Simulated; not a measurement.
# Se on Al(100): change of the work function, part 3 of 5

How does Se on the hollow site change the work function of Al(100) as the layer fills?

Plane-wave DFT, PBE-D3(BJ), built-in PAW.

So far, work function, upper face (eV): step 2 (the clean slab) 4.33; step 3 (37 atoms, coverage 0.111 ML, cell 3x3) 4.40.

### 4. The covered slab, k-mesh 5×5×1, coverage 0.25 ML

System of this step: Se/Al(100). The cell holds 17 atoms: 16 Al and 1 Se. Cell: a = 5.728 Å, b = 5.728 Å, c = 25.664 Å, α = 90.0°, β = 90.0°, γ = 90.0°. Vacuum lies along c.

Another coverage, to see how the dipoles act on each other as their distance changes.

input.yaml

```yaml
crystal:
  lattice:
    - [5.7275649276, 0.0, 0.0]
    - [0.0, 5.7275649276, 0.0]
    - [0.0, 0.0, 25.6640007616]
  atoms:
    - { symbol: Al, position: [0.25, 0.25, 0.3506857751] }
    - { symbol: Al, position: [0.0, 0.0, 0.4295900745] }
    - { symbol: Al, position: [0.25, 0.25, 0.5102724076] }
    - { symbol: Al, position: [0.0, 0.0, 0.5901847195] }
    - { symbol: Al, position: [0.25, 0.75, 0.3506857751] }
    - { symbol: Al, position: [0.0, 0.5, 0.4295900745] }
    - { symbol: Al, position: [0.25, 0.75, 0.5102724076] }
    - { symbol: Al, position: [0.0, 0.5, 0.5901847195] }
    - { symbol: Al, position: [0.75, 0.25, 0.3506857751] }
    - { symbol: Al, position: [0.5, 0.0, 0.4295900745] }
    - { symbol: Al, position: [0.75, 0.25, 0.5102724076] }
    - { symbol: Al, position: [0.5, 0.0, 0.5901847195] }
    - { symbol: Al, position: [0.75, 0.75, 0.3506857751] }
    - { symbol: Al, position: [0.5, 0.5, 0.4295900745] }
    - { symbol: Al, position: [0.75, 0.75, 0.5102724076] }
    - { symbol: Al, position: [0.5, 0.5, 0.5901847195] }
    - { symbol: Se, position: [0.25, 0.25, 0.6493142249] }
kpoints:
  mp_grid: { grid: [5, 5, 1] }
hamiltonian:
  xc: pbe
  dispersion: d3bj
scf:
  occupations: { method: fermi_dirac, width: 0.1 }
  convergence: { dr2_threshold: 1.0e-08 }
efield:
  axis: 3
  dipole_correction: true
  ramp_position: 0.97
  ramp_width: 0.06
relax:
  f_tol: 0.02
  max_steps: 60
  constraints: [{ sites: [0, 1, 4, 5, 8, 9, 12, 13] }]
output:
  bader: true
  dos: { projected: true, e_range: [-8, 4] }
  write_potential: true
  write_density: true
  volumetric_format: npy
  elf: true
```

On the command line:

```console
dft run input.yaml --threads 4 --pin off --max-ram 6144MiB --backend cpu --events-out ev --progress --plain --runs-dir out
```

Numbers of over 12 decimals in the logs are rounded to 6 here.

The log of the run:

```text
[...]
Crystal: 17 atoms, lattice volume = 841.908 Å³
Basis set: ecut = 420 eV, 16513 PW (Γ), exchange–correlation on 80×80×360 points (8 copies of the dense FFT grid, shifted against one another)
Bands: 49, of which v1, the nominal top of the filled ones, is band 32 counted from 1 (31 counted from 0)
Symmetry: 8 space group operations
[...]
k-points: 6 of 25
[...]
SCF iter   1: F=—  HF=-14070.828773 eV  |F-HF|=—  |Δ(HF+E_count)|=         —  Δρ=1.85e-3  dr2=3.47e-1  ethr=1.77e-3  p=-0.044 e·Å  D=-9.51e-3 V/Å  ΔV_dip=0.24 eV  dr2_dipole=1.40e-1  V_vac-E_F(+/−)=4.36/4.11 eV  ⟨swp⟩=13.2  Hψ=1839  notcnv=0
[...]
SCF iter   8: F=-14070.811583 eV  HF=-14070.811583 eV  |F-HF|=1.06e-8  |Δ(HF+E_count)|=   6.29e-8  Δρ=4.06e-7  dr2=3.68e-9  ethr=1.56e-11  p=0.011 e·Å  D=2.33e-3 V/Å  ΔV_dip=-0.06 eV  dr2_dipole=7.82e-10  V_vac-E_F(+/−)=4.27/4.33 eV  ⟨swp⟩=16.5  Hψ=2156  notcnv=0
SCF 1 converged in 8 iterations: F = -14070.811583 eV  dr2 = 3.68e-9
[...]
relax step   1: F+E_penalty+E_count = -14070.81158281 eV  Δ(F+E_penalty+E_count) = +0.000e0 eV  max|allowed force component| = 1.247e0 eV/Å  Δτ_max = 0.0000 Å  (8 SCF iters, accepted)
[...]
SCF iter   1: F=—  HF=-14071.033194 eV  |F-HF|=—  |Δ(HF+E_count)|=         —  Δρ=1.79e-3  dr2=1.33e-1  ethr=1.67e-4  p=0.011 e·Å  D=2.33e-3 V/Å  ΔV_dip=-0.06 eV  dr2_dipole=2.78e-2  V_vac-E_F(+/−)=4.30/4.36 eV  ⟨swp⟩=1.8  Hψ=1165  notcnv=0  defer=5
[...]
eigensolver tolerance schedule calibrated: the retry pair's looser diagonalisation under-reported the residual by θ = 0.20 (0.15/decade); ethr = c·dr2/N_el runs at the constant in force after the calibration composes with the one it found (an armed cap, an earlier calibration), c = 4.2e-2
[...]
SCF iter   2: F=—  HF=-14071.018420 eV  |F-HF|=—  |Δ(HF+E_count)|=   1.48e-2  Δρ=1.19e-3  dr2=3.69e-2  ethr=8.75e-5  p=-0.029 e·Å  D=-6.29e-3 V/Å  ΔV_dip=0.16 eV  dr2_dipole=6.48e-4  V_vac-E_F(+/−)=4.50/4.34 eV  ⟨swp⟩=3.5  Hψ=664  notcnv=0  defer=5
[...]
SCF iter   8: F=-14071.012000 eV  HF=-14071.012000 eV  |F-HF|=1.68e-8  |Δ(HF+E_count)|=   4.66e-8  Δρ=4.48e-7  dr2=2.91e-9  ethr=6.59e-12  p=-0.016 e·Å  D=-3.40e-3 V/Å  ΔV_dip=0.09 eV  dr2_dipole=1.19e-10  V_vac-E_F(+/−)=4.42/4.34 eV  ⟨swp⟩=15.7  Hψ=2121  notcnv=0
SCF 2 converged in 8 iterations: F = -14071.012000 eV  dr2 = 2.91e-9
relax step   2: F+E_penalty+E_count = -14071.01199972 eV  Δ(F+E_penalty+E_count) = -2.004e-1 eV  max|allowed force component| = 1.191e-1 eV/Å  Δτ_max = 0.1120 Å  (8 SCF iters, accepted)
SCF iter   1: F=—  HF=-14071.015391 eV  |F-HF|=—  |Δ(HF+E_count)|=         —  Δρ=7.35e-4  dr2=1.50e-2  ethr=3.58e-4  p=-0.016 e·Å  D=-3.40e-3 V/Å  ΔV_dip=0.09 eV  dr2_dipole=1.07e-3  V_vac-E_F(+/−)=4.42/4.33 eV  ⟨swp⟩=2.7  Hψ=653  notcnv=0  defer=5
[...]
SCF iter   7: F=-14071.013965 eV  HF=-14071.013965 eV  |F-HF|=2.04e-8  |Δ(HF+E_count)|=   8.94e-8  Δρ=6.42e-7  dr2=6.85e-9  ethr=1.56e-11  p=-0.018 e·Å  D=-3.86e-3 V/Å  ΔV_dip=0.10 eV  dr2_dipole=5.26e-12  V_vac-E_F(+/−)=4.43/4.33 eV  ⟨swp⟩=14.2  Hψ=2101  notcnv=0
SCF 3 converged in 7 iterations: F = -14071.013965 eV  dr2 = 6.85e-9
relax step   3: F+E_penalty+E_count = -14071.01396472 eV  Δ(F+E_penalty+E_count) = -1.965e-3 eV  max|allowed force component| = 5.427e-2 eV/Å  Δτ_max = 0.0539 Å  (7 SCF iters, accepted)
SCF iter   1: F=—  HF=-14071.014720 eV  |F-HF|=—  |Δ(HF+E_count)|=         —  Δρ=3.06e-4  dr2=2.54e-3  ethr=4.30e-5  p=-0.018 e·Å  D=-3.86e-3 V/Å  ΔV_dip=0.10 eV  dr2_dipole=2.38e-4  V_vac-E_F(+/−)=4.43/4.33 eV  ⟨swp⟩=2.0  Hψ=649  notcnv=0  defer=5
[...]
SCF iter   6: F=-14071.014958 eV  HF=-14071.014958 eV  |F-HF|=1.75e-8  |Δ(HF+E_count)|=   7.42e-8  Δρ=6.29e-7  dr2=4.88e-9  ethr=1.56e-11  p=-0.018 e·Å  D=-3.79e-3 V/Å  ΔV_dip=0.10 eV  dr2_dipole=4.05e-11  V_vac-E_F(+/−)=4.43/4.33 eV  ⟨swp⟩=12.5  Hψ=2082  notcnv=0
SCF 4 converged in 6 iterations: F = -14071.014958 eV  dr2 = 4.88e-9
relax step   4: F+E_penalty+E_count = -14071.01495754 eV  Δ(F+E_penalty+E_count) = -9.928e-4 eV  max|allowed force component| = 1.653e-3 eV/Å  Δτ_max = 0.0221 Å  (6 SCF iters, accepted)
[...]
SCF converged after 6 iterations
Free energy (F): -14071.014958 eV
[...]
Internal energy: -14070.778439 eV  (E = F + TS)
E sigma→0 (E₀):  -14070.896698 eV
Entropy (-TS):   -0.236518 eV (-13.913 meV/atom)
Fermi energy:    -0.065030 eV
Dipole field:    D = -0.003797 V/Å  (p = -0.017665 e·Å, saw-weighted, corrected)
Work function:   Φ+ = 4.4307 eV   Φ− = 4.3333 eV
[...]
--- Forces (eV/Å), atoms counted from 1 ---
  atom   1  Al    -0.00000000     0.00000000    -0.20068147
  atom   2  Al     0.11033202     0.11033202     0.03774926
  atom   3  Al     0.00000000     0.00000000    -0.00012785
  atom   4  Al     0.00088825     0.00088825     0.00154229
  atom   5  Al    -0.00000000     0.00000000    -0.02858238
  atom   6  Al     0.11033202    -0.11033202     0.03774926
  atom   7  Al     0.00000000     0.00000000    -0.00079072
  atom   8  Al     0.00088825    -0.00088825     0.00154229
  atom   9  Al     0.00000000     0.00000000    -0.02858238
  atom  10  Al    -0.11033202     0.11033202     0.03774926
  atom  11  Al     0.00000000     0.00000000    -0.00079072
  atom  12  Al    -0.00088825     0.00088825     0.00154229
  atom  13  Al     0.00000000     0.00000000     0.10492973
  atom  14  Al    -0.11033202    -0.11033202     0.03774926
  atom  15  Al     0.00000000     0.00000000    -0.00165313
  atom  16  Al    -0.00088825    -0.00088825     0.00154229
  atom  17  Se     0.00000000     0.00000000    -0.00088896
  max |Σ_I F_I| component: 1.65e-6 eV/Å
--- Band table (eV; the first three rows and the last of 6) ---
  k-point 0: bands = [... 28 lower, -1.1903, -1.1890, -1.1890, -1.1315, -0.1995, 0.0258, 0.0908, 0.3699, ... 13 higher]
  k-point 1: bands = [... 28 lower, -1.5058, -0.9646, -0.5933, -0.2701, -0.0624, 0.1471, 0.1556, 0.6024, ... 13 higher]
  k-point 2: bands = [... 28 lower, -1.1631, -0.8733, -0.8346, -0.4633, 0.0891, 0.4874, 0.7099, 0.8552, ... 13 higher]
  k-point 5: bands = [... 28 lower, -0.3993, -0.2922, -0.0505, -0.0119, 0.2751, 0.4388, 0.8562, 0.9307, ... 13 higher]
--- Relaxed structure (4 steps of the walk, 4 accepted, 0 SCFs on fresh bases) ---
  F+E_penalty+E_count = -14071.01495754 eV   max|allowed force component| = 1.653e-3 eV/Å
  atoms:
    - { symbol: Al, position: [0.25, 0.25, 0.350686] }
    - { symbol: Al, position: [0.0, 0.0, 0.429590] }
    - { symbol: Al, position: [0.25, 0.25, 0.510971] }
    - { symbol: Al, position: [-0.00977736, -0.00977736, 0.590161] }
    - { symbol: Al, position: [0.25, 0.75, 0.350686] }
    - { symbol: Al, position: [0.0, 0.5, 0.429590] }
    - { symbol: Al, position: [0.25, 0.75, 0.513301] }
    - { symbol: Al, position: [-0.00977736, 0.509777, 0.590161] }
    - { symbol: Al, position: [0.75, 0.25, 0.350686] }
    - { symbol: Al, position: [0.5, 0.0, 0.429590] }
    - { symbol: Al, position: [0.75, 0.25, 0.513301] }
    - { symbol: Al, position: [0.509777, -0.00977736, 0.590161] }
    - { symbol: Al, position: [0.75, 0.75, 0.350686] }
    - { symbol: Al, position: [0.5, 0.5, 0.429590] }
    - { symbol: Al, position: [0.75, 0.75, 0.505419] }
    - { symbol: Al, position: [0.509777, 0.509777, 0.590161] }
    - { symbol: Se, position: [0.25, 0.25, 0.652335] }
--- Bader charges: 17 sites ---
  site symbol  charge [e]  shift [e]
     0     Al      0.0054     0.0000
     1     Al     -0.0256     0.0000
     2     Al      0.0339     0.0000
     3     Al      0.3301     0.0005
     4     Al      0.0168     0.0000
     5     Al     -0.0256     0.0000
     6     Al      0.0883     0.0000
     7     Al      0.3300     0.0005
     8     Al      0.0168     0.0000
     9     Al     -0.0256     0.0000
    10     Al      0.0883     0.0000
    11     Al      0.3300     0.0005
    12     Al      0.0290     0.0000
    13     Al     -0.0256     0.0000
    14     Al     -0.0913     0.0000
    15     Al      0.3301     0.0005
    16     Se     -1.4049     0.0021
  estimated error of the sums over rays = 3.9e-4 e
```

Wall time 2.2 min (4 threads of Arm Neoverse N1, shared host); peak memory 1.2 GiB; 7 min of CPU time.

Relaxation path:

```csv
step,energy less that of the first step (eV),largest force component (eV/Å)
1,0.0000,1.2467
2,-0.2004,0.1191
3,-0.2024,0.0543
4,-0.2034,0.0017
```

Forces are held to the 8 operations that the run works with; a distortion that breaks them can't arise in this run.

The atoms that moved most (Å):

```csv
atom,dx,dy,dz,length
Al15,0.000,0.000,-0.125,0.125
Al16,0.056,0.056,-0.001,0.079
Al12,0.056,-0.056,-0.001,0.079
Al8,-0.056,0.056,-0.001,0.079
Al4,-0.056,-0.056,-0.001,0.079
Al11,0.000,0.000,0.078,0.078
Al7,0.000,0.000,0.078,0.078
Se17,0.000,0.000,0.078,0.078
```

The relaxed structure:

```cif
data_structure
_symmetry_space_group_name_H-M 'P 1'
_symmetry_Int_Tables_number 1
_cell_length_a 5.7276
_cell_length_b 5.7276
_cell_length_c 25.6640
_cell_angle_alpha 90.000
_cell_angle_beta 90.000
_cell_angle_gamma 90.000
_cell_volume 841.91
loop_
_atom_site_label
_atom_site_type_symbol
_atom_site_fract_x
_atom_site_fract_y
_atom_site_fract_z
_atom_site_occupancy
Al1 Al 0.25000 0.25000 0.35069 1
Al2 Al 0.00000 0.00000 0.42959 1
Al3 Al 0.25000 0.25000 0.51097 1
Al4 Al 0.99022 0.99022 0.59016 1
Al5 Al 0.25000 0.75000 0.35069 1
Al6 Al 0.00000 0.50000 0.42959 1
Al7 Al 0.25000 0.75000 0.51330 1
Al8 Al 0.99022 0.50978 0.59016 1
Al9 Al 0.75000 0.25000 0.35069 1
Al10 Al 0.50000 0.00000 0.42959 1
Al11 Al 0.75000 0.25000 0.51330 1
Al12 Al 0.50978 0.99022 0.59016 1
Al13 Al 0.75000 0.75000 0.35069 1
Al14 Al 0.50000 0.50000 0.42959 1
Al15 Al 0.75000 0.75000 0.50542 1
Al16 Al 0.50978 0.50978 0.59016 1
Se17 Se 0.25000 0.25000 0.65233 1
```

This step gave:

```yaml
energy_at_zero_smearing: -14070.8967 eV
work_function_upper_face: 4.431 eV
work_function_lower_face: 4.333 eV
dipole_along_the_normal: -0.01767 e·Å
step_between_the_vacuum_levels: 0.09744 eV
```

The density of states has structure finer than the step of the table below, so its rows give means over 0.5 eV, whole bins alone (the curve runs from -8 to 1.98 eV). Peaks (eV: height): -4.33: 15.6, -3.64: 31.9, -1.65: 17.0, -1.32: 21.5, 0.33: 27.4, 1.44: 20.5, 1.89: 29.9.

Density of states against energy, zero at the Fermi level; means over each step:

```csv
energy (eV),density of states (states/eV a cell)
-7.5,4.03
-7.0,4.09
-6.5,4.72
-6.0,5.94
-5.5,3.54
-5.0,6.46
-4.5,6.09
-4.0,5.80
-3.5,8.29
-3.0,5.53
-2.5,5.26
-2.0,8.26
-1.5,8.64
-1.0,6.33
-0.5,7.99
0.0,5.95
0.5,8.12
1.0,5.47
1.5,9.13
```

Projected DOS per atom over height of the atomic layer and energy from the Fermi level. Layers: Al4 Al4 Al4 Al4 Se from below.

Ten even steps from '0' (0.08 states/eV) to '9' (1.35 states/eV), each cell a mean:
```
43342
21121
22221
23321
31121
32132
31122
32213
33224
21113
32225
11114
22229
11228
11116
11128
01012
12212
11111
01100
01100
01100
```
Columns: height of the atomic layer (Å) from 9 to 16.7 (not evenly spaced); rows upwards: energy from the Fermi level (eV) from -7.96 to 1.95.

Electrostatic potential energy in the ca plane at fractional y = 0.250, with atoms of Al and Se within 0.2 Å of it. With pseudopotentials it is smooth inside the atoms' cores, unlike the true potential.

Ten even steps from '0' (-18 eV) to '9' (4 eV), each cell a mean:
```
98666788778887667887778899999999999999999999
85201478888863003688888999999999999999999999
62021058888740220378899999999999999999999999
61253048898730451278999999999999999999999999
72021058888740220378899999999999999999999999
85211478888863113688888999999999999999999999
98666788778887667887778899999999999999999999
98777888777887777887778888899999999999999999
87434678778875335788777423689999999999999999
73000268888740001578873000169999999999999999
61143058888720430378861143048999999999999999
61143058888720430378861143048999999999999999
73000268888750001588873000069999999999999999
87534678778875336788777423689999999999999999
98777888777887778887778888999999999999999999
```
Columns run along c (16.0 Å, from fractional 0.31 to 0.93 of the cell; values clipped at the 3rd and 97th percentile), rows up along a (5.7 Å). Atoms in or near the plane, at fractional coordinates: Al at (0.35, 0.25), Al at (0.51, 0.25), Al at (0.35, 0.75), Al at (0.51, 0.75), Se at (0.65, 0.25).

Valence density in the ca plane at fractional y = 0.250, with atoms of Al and Se within 0.2 Å of it. It is the smooth field of the valence electrons, not physical close to the nuclei.

Ten steps, logarithmic in the rise over the least value, from '0' (0 e/Å³) to '9' (24 e/Å³), each cell a mean:
```
00111111111111111111100000000000000000000000
01111111111111111111000000000000000000000000
01000111000111001110000000000000000000000000
01000111000110000110000000000000000000000000
01000111000111001110000000000000000000000000
01111111111111111111000000000000000000000000
00111111111111111111100000000000000000000000
00111111111111111111111111000000000000000000
00111111111111111111111222110000000000000000
01101111001111011110112465310000000000000000
01000111000110000100113799521000000000000000
01000111000110000100113799521000000000000000
01101111001111011110112465310000000000000000
00111111111111111111111222110000000000000000
00111111111111111111111111000000000000000000
```
Columns run along c (16.0 Å, from fractional 0.31 to 0.93 of the cell), rows up along a (5.7 Å). Atoms in or near the plane, at fractional coordinates: Al at (0.35, 0.25), Al at (0.51, 0.25), Al at (0.35, 0.75), Al at (0.51, 0.75), Se at (0.65, 0.25).

ELF in the ca plane at fractional y = 0.250, with atoms of Al and Se within 0.2 Å of it. It is the smooth field of the valence electrons, not physical close to the nuclei.

Ten even steps from '0' (0.00) to '9' (0.86), each cell a mean:
```
78987666766666777776543322221000000000000000
89865666555566456765432110000000000000000000
98311354333563002554332100000000000000000000
97241254322451121443322100000000000000000000
98311354333563102554332100000000000000000000
89865666555566456765432110000000000000000000
78987666766666777776543333221100000000000000
78887667776666677765445666654210000000000000
78987766656676667754357888887521000000000000
88523565434674225642358878998641000000000000
97231254223551112531267625999742000000000000
97231254223551112531267625999742000000000000
88523565434674125642358878998641000000000000
79987766666676677754357888887521000000000000
78887667776666677765445667654210000000000000
```
Columns run along c (16.0 Å, from fractional 0.31 to 0.93 of the cell), rows up along a (5.7 Å). Atoms in or near the plane, at fractional coordinates: Al at (0.35, 0.25), Al at (0.51, 0.25), Al at (0.35, 0.75), Al at (0.51, 0.75), Se at (0.65, 0.25).

The relaxation took 4 steps and lowered the energy by 0.20 eV; the largest force on the free atoms ends at 0.0017 eV/Å.

By hand: a sheet of dipoles makes a step −p/(ε₀A) in the electron's potential. With e/ε₀ = 180.95 V·Å, p = -0.01767 e·Å and A = 32.80 Å², that is −180.95 × (-0.01767) / 32.80 = +0.097 eV, and the two vacuum levels of the run differ by +0.097 eV.

The covered face has 4.43 eV, +0.10 eV against the clean one; the bare back face has moved by -0.00 eV, a measure of how thin the slab is.

### 5. The covered slab, k-mesh 5×5×1, coverage 0.5 ML

System of this step: Se/Al(100). The cell holds 18 atoms: 16 Al and 2 Se. Its edges and angles: a = 5.728 Å, b = 5.728 Å, c = 25.664 Å, α = 90.0°, β = 90.0°, γ = 90.0°. Vacuum lies along c.

Another coverage, to see how the dipoles act on each other as their distance changes.

Changes to input.yaml since step 4:

```diff
@@ -23,2 +23,3 @@
     - { symbol: Se, position: [0.25, 0.25, 0.6493142249] }
+    - { symbol: Se, position: [0.75, 0.75, 0.6493142249] }
 kpoints:
@@ -46,2 +47 @@
   volumetric_format: npy
-  elf: true
```

The log of the run:

```text
[...]
Crystal: 18 atoms, lattice volume = 841.908 Å³
Basis set: ecut = 420 eV, 16513 PW (Γ), exchange–correlation on 80×80×360 points (8 copies of the dense FFT grid, shifted against one another)
Bands: 58, of which v1, the nominal top of the filled ones, is band 40 counted from 1 (39 counted from 0)
Symmetry: 16 space group operations
[...]
2     Al      0.0085     0.0000
     3     Al      0.5600     0.0006
     4     Al      0.0212     0.0000
     5     Al     -0.0380     0.0000
     6     Al      0.2654     0.0006
     7     Al      0.5601     0.0006
[...]
14     Al      0.0085     0.0000
    15     Al      0.5600     0.0006
    16     Se     -1.3819     0.0018
    17     Se     -1.3819     0.0018
  estimated error of the sums over rays = 6.1e-4 e
[key lines of the parts left out:]
SCF converged after 6 iterations
Free energy (F): -19542.114214 eV
Fermi energy:    0.339204 eV
Dipole field:    D = -0.003219 V/Å  (p = -0.014977 e·Å, saw-weighted, corrected)
Work function:   Φ+ = 4.4026 eV   Φ− = 4.3200 eV
```

Run time: 2.4 min. Hardware: 4 threads; peak memory 1.4 GiB.

Step by step:

```csv
step,energy less that of the first step (eV),largest force component (eV/Å)
1,0.0000,1.4854
2,-0.4068,0.1108
3,-0.4159,0.0266
4,-0.4169,0.0090
```

The run keeps the 16 symmetry operations that it works with, so distortions that break them were not tested.

The atoms that moved most (Å):

```csv
atom,dx,dy,dz,length
Al7,0.000,0.000,0.107,0.107
Al11,0.000,0.000,0.107,0.107
Al15,0.000,0.000,-0.106,0.106
Al3,0.000,0.000,-0.106,0.106
Al12,0.000,0.000,-0.100,0.100
Al16,0.000,0.000,-0.100,0.100
Al8,0.000,0.000,-0.100,0.100
Al4,0.000,0.000,-0.100,0.100
```

Final coordinates:

```xyz
18
Lattice="5.7276 0.0000 0.0000 0.0000 5.7276 0.0000 0.0000 0.0000 25.6640" Properties=species:S:1:pos:R:3
Al    1.4319    1.4319    9.0000
Al    0.0000    0.0000   11.0250
Al    1.4319    1.4319   12.9896
Al    0.0000    0.0000   15.0463
Al    1.4319    4.2957    9.0000
Al    0.0000    2.8638   11.0250
Al    1.4319    4.2957   13.2029
Al    0.0000    2.8638   15.0463
Al    4.2957    1.4319    9.0000
Al    2.8638    0.0000   11.0250
Al    4.2957    1.4319   13.2029
Al    2.8638    0.0000   15.0463
Al    4.2957    4.2957    9.0000
Al    2.8638    2.8638   11.0250
Al    4.2957    4.2957   12.9896
Al    2.8638    2.8638   15.0463
Se    1.4319    1.4319   16.7356
Se    4.2957    4.2957   16.7356
```

The density of states has structure finer than the step of the table below, so its rows give means over 0.5 eV, whole bins alone (the curve runs from -8 to 1.98 eV). Peaks (eV: height): -4.21: 22.9, -3.82: 20.4, -2.86: 17.1, -1.89: 14.2, 0.00: 23.4, 0.51: 16.0, 1.77: 15.6.

Density of states against energy, zero at the Fermi level; means over each step:

```csv
energy (eV),density of states (states/eV a cell)
-7.5,2.75
-7.0,4.40
-6.5,6.45
-6.0,4.28
-5.5,6.44
-5.0,5.05
-4.5,6.34
-4.0,10.7
-3.5,6.16
-3.0,8.36
-2.5,5.73
-2.0,7.51
-1.5,7.33
-1.0,6.29
-0.5,7.29
0.0,7.91
0.5,7.44
1.0,5.27
1.5,10.5
```

The relaxation took 4 steps and lowered the energy by 0.42 eV; the largest force on the free atoms ends at 0.0090 eV/Å.

The covered face has 4.40 eV, +0.07 eV against the clean one; the bare back face has moved by -0.02 eV, a measure of how thin the slab is.

[end of part 3 of 5]

[Logs are printed without paths, hosts, clocks, repeated set-up lines and the standing remarks that a program may print on its own settings, such as how far it seeks lower states.]

[Hosts, paths, dates, database ids (printed as entryN), source tags and the programs' standing remarks are cut or masked in the printed files.]

[Maps of the electrostatic potential energy from the program leave out the sawtooth potential of an applied field or a dipole correction, so their vacuum need not be flat; planar profiles and work functions include it.]

[The density of states shown here was stored with 400 of the rows of the run's finer table, so its peaks can read low, often by over a quarter, or be missed, and its means over a window can be off by a tenth or more.]
